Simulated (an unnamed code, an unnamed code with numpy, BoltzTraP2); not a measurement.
# NaLaTe2 (invented, CuAu-ordered zincblende type): band edges, effective masses and transport, part 2 of 3

How do electrons and holes move in NaLaTe2 (invented, CuAu-ordered zincblende type)? Find the band edges, their curvature and the transport coefficients against doping.

unnamed code; DFT PBEsol, scalar-relativistic, plane waves, PAW.

So far, gap on the ground-state mesh (eV): step 2 (a first look on a coarse mesh) 1.76; step 3 (relaxing cell and atoms) 2.13; step 4 (relaxing cell and atoms, k-mesh 6×6×4, smearing width 0.02 eV) 2.13; step 9 (k-mesh 6×6×4, smearing width 0.01 eV, other band count) 2.13.

### 10. Transport from the interpolated bands

The bands are interpolated by star functions and summed on a fine mesh. With rigid bands and one relaxation time τ, the Seebeck coefficient is free of τ and the conductivities scale with it.

This step: DFT PBEsol, scalar-relativistic, plane waves, PAW (unnamed code with numpy post-processing).

Numbers from this step:

| Property | Result |
| --- | --- |
| hole density-of-states mass at 300 K | 2.46 m_e, all valleys |
| electron density-of-states mass at 300 K | 0.804 m_e, all valleys; rough where light |
| gap used | 2.130 eV |

Rigid bands, constant relaxation time; rows that the mesh does not resolve are left out; y agrees with x. Transport, by row, the first 40 of 48 rows:

```
T (K)  doping (cm^-3, + holes)  mu - E_VBM (eV)  S x (uV/K)  S z (uV/K)  sigma/tau x (1/(Ω m s))  sigma/tau z (1/(Ω m s))  kappa_e/tau x (W/(m K s))  kappa_e/tau z (W/(m K s))  S² sigma/tau x (W/(m K² s))  S² sigma/tau z (W/(m K² s))  R_H, B along z (cm³/C)  Lorenz number (1e-8 V²/K²)  conductivity mass (m_e)  minority/majority carriers  mean S with tau ~ 1/DOS (uV/K)
  300                 -1.00e21            2.333       -71.4       -89.2                  1.18e19                  1.06e19                    7.39e13                    7.23e13                      5.99e10                      8.40e10                -0.00698                        2.15                     2.48                    6.20e-41                            57.3
  300                 -3.00e20            2.268       -86.9       -98.4                  5.68e18                  4.61e18                    4.38e13                    3.89e13                      4.29e10                      4.46e10                 -0.0231                        2.64                     1.59                    2.50e-39                            15.4
  300                 -1.00e20            2.208      -114.6      -121.6                  2.63e18                  2.03e18                    1.81e13                    1.50e13                      3.45e10                      3.00e10                 -0.0668                        2.35                     1.16                    7.90e-38                           -43.3
  300                 -3.00e19            2.155      -185.1      -190.6                  9.32e17                  7.01e17                    5.66e12                    4.53e12                      3.19e10                      2.54e10                  -0.218                        2.06                    0.989                    2.00e-36                          -119.9
  300                 -1.00e19            2.119      -268.4      -273.4                  3.28e17                  2.44e17                    1.89e12                    1.50e12                      2.36e10                      1.83e10                  -0.653                        1.95                    0.938                    2.40e-35                            -203
  300                 -3.00e18            2.085      -367.8      -372.6                  1.00e17                  7.46e16                    5.66e11                    4.48e11                      1.36e10                      1.04e10                   -2.17                        1.91                    0.921                    3.00e-34                          -302.1
  300                 -1.00e18            2.056      -461.2        -466                  3.37e16                  2.50e16                    1.89e11                    1.49e11                       7.16e9                       5.43e9                   -6.52                         1.9                    0.915                    2.80e-33                          -395.3
  300                 -1.00e17            1.996      -659.1      -663.8                  3.38e15                  2.50e15                    1.89e10                    1.49e10                       1.47e9                       1.10e9                   -65.2                         1.9                    0.913                    2.90e-31                          -593.1
  300                  1.00e17           0.1777       808.8       791.2                  2.22e15                  1.09e15                    1.27e10                     4.89e9                       1.46e9                       6.84e8                    73.5                        1.82                     1.53                    2.90e-31                           748.1
  300                  1.00e18           0.1181       610.4       592.8                  2.22e16                  1.09e16                    1.27e11                    4.89e10                       8.29e9                       3.84e9                    7.35                        1.82                     1.53                    2.90e-33                           549.8
  300                  3.00e18           0.0895         516       498.3                  6.67e16                  3.28e16                    3.81e11                    1.47e11                      1.78e10                       8.13e9                    2.45                        1.82                     1.53                    3.20e-34                           455.3
  300                  1.00e19           0.0578       412.9       395.1                  2.22e17                  1.09e17                    1.27e12                    4.89e11                      3.79e10                      1.70e10                   0.735                        1.83                     1.53                    2.80e-35                           352.3
  300                  3.00e19           0.0276       320.1       301.9                  6.64e17                  3.23e17                    3.84e12                    1.46e12                      6.81e10                      2.95e10                   0.244                        1.84                     1.54                    2.90e-36                           259.9
  300                  1.00e20          -0.0096       222.9       203.3                  2.19e18                  1.04e18                    1.30e13                    4.81e12                      1.09e11                      4.30e10                  0.0731                        1.89                     1.56                    2.00e-37                           163.4
  300                  3.00e20          -0.0536       145.4       120.6                  6.33e18                  2.82e18                    3.96e13                    1.35e13                      1.34e11                      4.10e10                  0.0244                           2                     1.64                    1.20e-38                            86.6
  300                  1.00e21          -0.1257        83.9          41                  1.89e19                  6.47e18                    1.23e14                    3.30e13                      1.33e11                      1.09e10                 0.00771                         2.1                     1.91                    2.30e-40                              27
  600                 -1.00e21            2.278      -117.6      -138.5                  7.67e18                  7.13e18                    7.12e13                    6.68e13                      1.06e11                      1.37e11                 -0.0118                        1.55                     3.76                    2.40e-20                             9.9
  600                 -3.00e20              2.2      -174.7      -195.1                  3.43e18                  2.95e18                    3.63e13                    3.42e13                      1.05e11                      1.12e11                 -0.0364                        1.82                     2.58                    3.60e-19                           -67.5
  600                 -1.00e20            2.135      -241.7      -260.7                  1.41e18                  1.17e18                    1.53e13                    1.44e13                      8.25e10                      7.95e10                  -0.103                        1.88                     2.12                    3.80e-18                          -149.3
  600                 -3.00e19            2.068      -331.9      -350.1                  4.68e17                  3.82e17                    5.09e12                    4.76e12                      5.16e10                      4.68e10                  -0.334                        1.89                     1.92                    4.60e-17                          -247.2
  600                 -1.00e19             2.01      -422.1        -440                  1.61e17                  1.31e17                    1.75e12                    1.63e12                      2.87e10                      2.53e10                  -0.994                        1.89                     1.86                    4.30e-16                          -324.5
  600                 -3.00e18            1.947      -524.2        -542                  4.90e16                  3.96e16                    5.30e11                    4.95e11                      1.35e10                      1.16e10                    -3.3                        1.88                     1.84                    4.80e-15                          -425.8
  600                 -1.00e18             1.89      -618.4      -636.2                  1.64e16                  1.32e16                    1.77e11                    1.66e11                       6.27e9                       5.36e9                   -9.89                        1.88                     1.84                    4.40e-14                          -520.1
  600                 -1.00e17            1.771      -816.6      -834.4                  1.64e15                  1.33e15                    1.78e10                    1.66e10                       1.09e9                       9.23e8                   -98.8                        1.88                     1.83                    4.40e-12                          -718.4
  600                  1.00e17           0.4184       909.5       868.7                  1.87e15                  7.24e14                    1.82e10                     4.79e9                       1.55e9                       5.46e8                      81                        1.54                     1.89                    4.40e-12                           835.9
  600                  1.00e18           0.2993       711.1       670.3                  1.87e16                  7.24e15                    1.82e11                    4.79e10                       9.46e9                       3.25e9                     8.1                        1.54                     1.89                    4.40e-14                           637.5
  600                  3.00e18           0.2424       616.5       575.7                  5.61e16                  2.17e16                    5.45e11                    1.44e11                      2.13e10                       7.19e9                     2.7                        1.54                     1.89                    4.90e-15                           542.9
  600                  1.00e19           0.1798         513       472.1                  1.87e17                  7.21e16                    1.82e12                    4.78e11                      4.92e10                      1.61e10                   0.811                        1.54                      1.9                    4.30e-16                           439.4
  600                  3.00e19           0.1221         419       377.8                  5.58e17                  2.14e17                    5.43e12                    1.43e12                      9.80e10                      3.06e10                   0.271                        1.54                     1.91                    4.70e-17                           345.4
  600                  1.00e20           0.0566       317.5       275.4                  1.84e18                  6.91e17                    1.79e13                    4.70e12                      1.85e11                      5.24e10                  0.0817                        1.55                     1.93                    4.00e-18                             244
  600                  3.00e20          -0.0087       228.9       184.5                  5.34e18                  1.89e18                    5.23e13                    1.36e13                      2.80e11                      6.45e10                  0.0278                        1.57                     2.02                    3.80e-19                           155.7
  600                  1.00e21          -0.0958       141.2        92.8                  1.60e19                  4.67e18                    1.56e14                    4.06e13                      3.18e11                      4.02e10                   0.009                        1.61                     2.31                    2.10e-20                            70.4
  900                 -1.00e21            2.198      -176.7        -188                  4.49e18                  4.20e18                    5.48e13                    3.82e13                      1.40e11                      1.49e11                 -0.0203                        1.25                     6.42                    3.60e-13                           -64.2
  900                 -3.00e20            2.098      -259.7      -273.5                  1.70e18                  1.53e18                    2.10e13                    1.58e13                      1.14e11                      1.14e11                 -0.0646                         1.3                     5.16                    4.40e-12                          -156.5
  900                 -1.00e20             2.01      -345.5        -360                  6.18e17                  5.48e17                    7.70e12                    5.93e12                      7.38e10                      7.11e10                   -0.19                        1.33                     4.74                    4.10e-11                          -246.6
  900                 -3.00e19            1.916      -445.7      -460.4                  1.92e17                  1.70e17                    2.40e12                    1.86e12                      3.82e10                      3.59e10                  -0.627                        1.34                     4.58                    4.60e-10                          -348.6
  900                 -1.00e19             1.83      -539.2        -554                  6.48e16                  5.70e16                    8.10e11                    6.30e11                      1.88e10                      1.75e10                   -1.88                        1.34                     4.53                     4.10e-9                          -442.7
  900                 -3.00e18            1.737      -642.6      -657.4                  1.95e16                  1.72e16                    2.44e11                    1.90e11                       8.06e9                       7.42e9                   -6.25                        1.34                     4.51                     4.60e-8                          -536.5
  900                 -1.00e18            1.652      -737.2        -752                  6.51e15                  5.72e15                    8.14e10                    6.34e10                       3.54e9                       3.24e9                   -18.7                        1.34                     4.51                     4.10e-7                          -630.3
  900                 -1.00e17            1.473      -935.3      -950.2                  6.52e14                  5.73e14                     8.56e9                     6.47e9                       5.70e8                       5.17e8                    -187                         1.4                     4.51                     4.10e-5                          -828.6
```

Mean of the diagonal. The Seebeck coefficient by p-type doping:

```
p-type doping (cm^-3)  300 K (μV/K)  600 K (μV/K)  900 K (μV/K)
               1.0e17           803           896           951
               1.0e18           605           698           753
               3.0e18           510           603           658
               1.0e19           407           499           555
               3.0e19           314           405           460
               1.0e20           216           304           358
               3.0e20           137           214           266
               1.0e21          69.6           125           171
```

The density of states has structure finer than the step of the table below, so its rows give means over 0.2 eV, whole bins alone (the curve runs from -1.5 to 3.62 eV). Peaks (eV: height): -1.46: 16.2, -0.32: 18.4, 2.60: 119, 2.70: 85.8.

The density of states by energy, zero at the valence-band maximum; means over each step:

```
energy (eV)  density of states (states/eV/cell)
       -1.4                                11.7
       -1.2                                4.20
       -1.0                                8.11
       -0.8                                9.74
       -0.6                                8.33
       -0.4                                9.27
       -0.2                                4.40
        0.0                               0.525
        0.2                                   0
        0.4                                   0
        0.6                                   0
        0.8                                   0
        1.0                                   0
        1.2                                   0
        1.4                                   0
        1.6                                   0
        1.8                                   0
        2.0                                   0
        2.2                               0.298
        2.4                                9.26
        2.6                                53.3
        2.8                                14.8
        3.0                                2.84
        3.2                                   0
```

Settings: bands on 12×12×8 points, 923 star functions (5 a point), sums on 70×70×50; no shift of the gap.

The thermal density-of-states mass of electrons, 0.80 mₑ, differs from 0.71 mₑ from the curvature and the valley count: higher valleys or non-parabolic bands add states within kT.

Wall times in the study that this comes from, which may hold more runs than are used here (unnamed code, PBEsol, NaLaTe2, 4 atoms, cutoff 420 eV), all on 2 threads of AMD EPYC 9R45 (Zen 5), shared host:

| run | k-mesh | dense mesh | runs | wall time |
| --- | --- | --- | --- | --- |
| SCF | 4×4×4 | – | 1 | 1.6 s |
| cell relaxation | 4×4×4 | – | 1 | 9.2 s |
| cell relaxation | 6×6×4 | – | 2 | 6 to 14 s each |
| SCF, dense-mesh levels and bands, from a saved state | 6×6×4 | 12×12×8 | 1 | 14 s |
| SCF and states at listed k-points, from a saved state | 6×6×4 | – | 3 | 4.8 to 16 s each |

(Part 2 of 3 ends here.)

[Launcher and loader lines and one remark on files are left out of these logs.]

[Logs are printed without paths, hosts, clocks, repeated set-up lines and the standing remarks that a program may print on its own settings, such as how far it seeks lower states.]

[Hosts, paths, dates, database ids (printed as entryN), source tags and the programs' standing remarks are cut or masked in the printed files.]
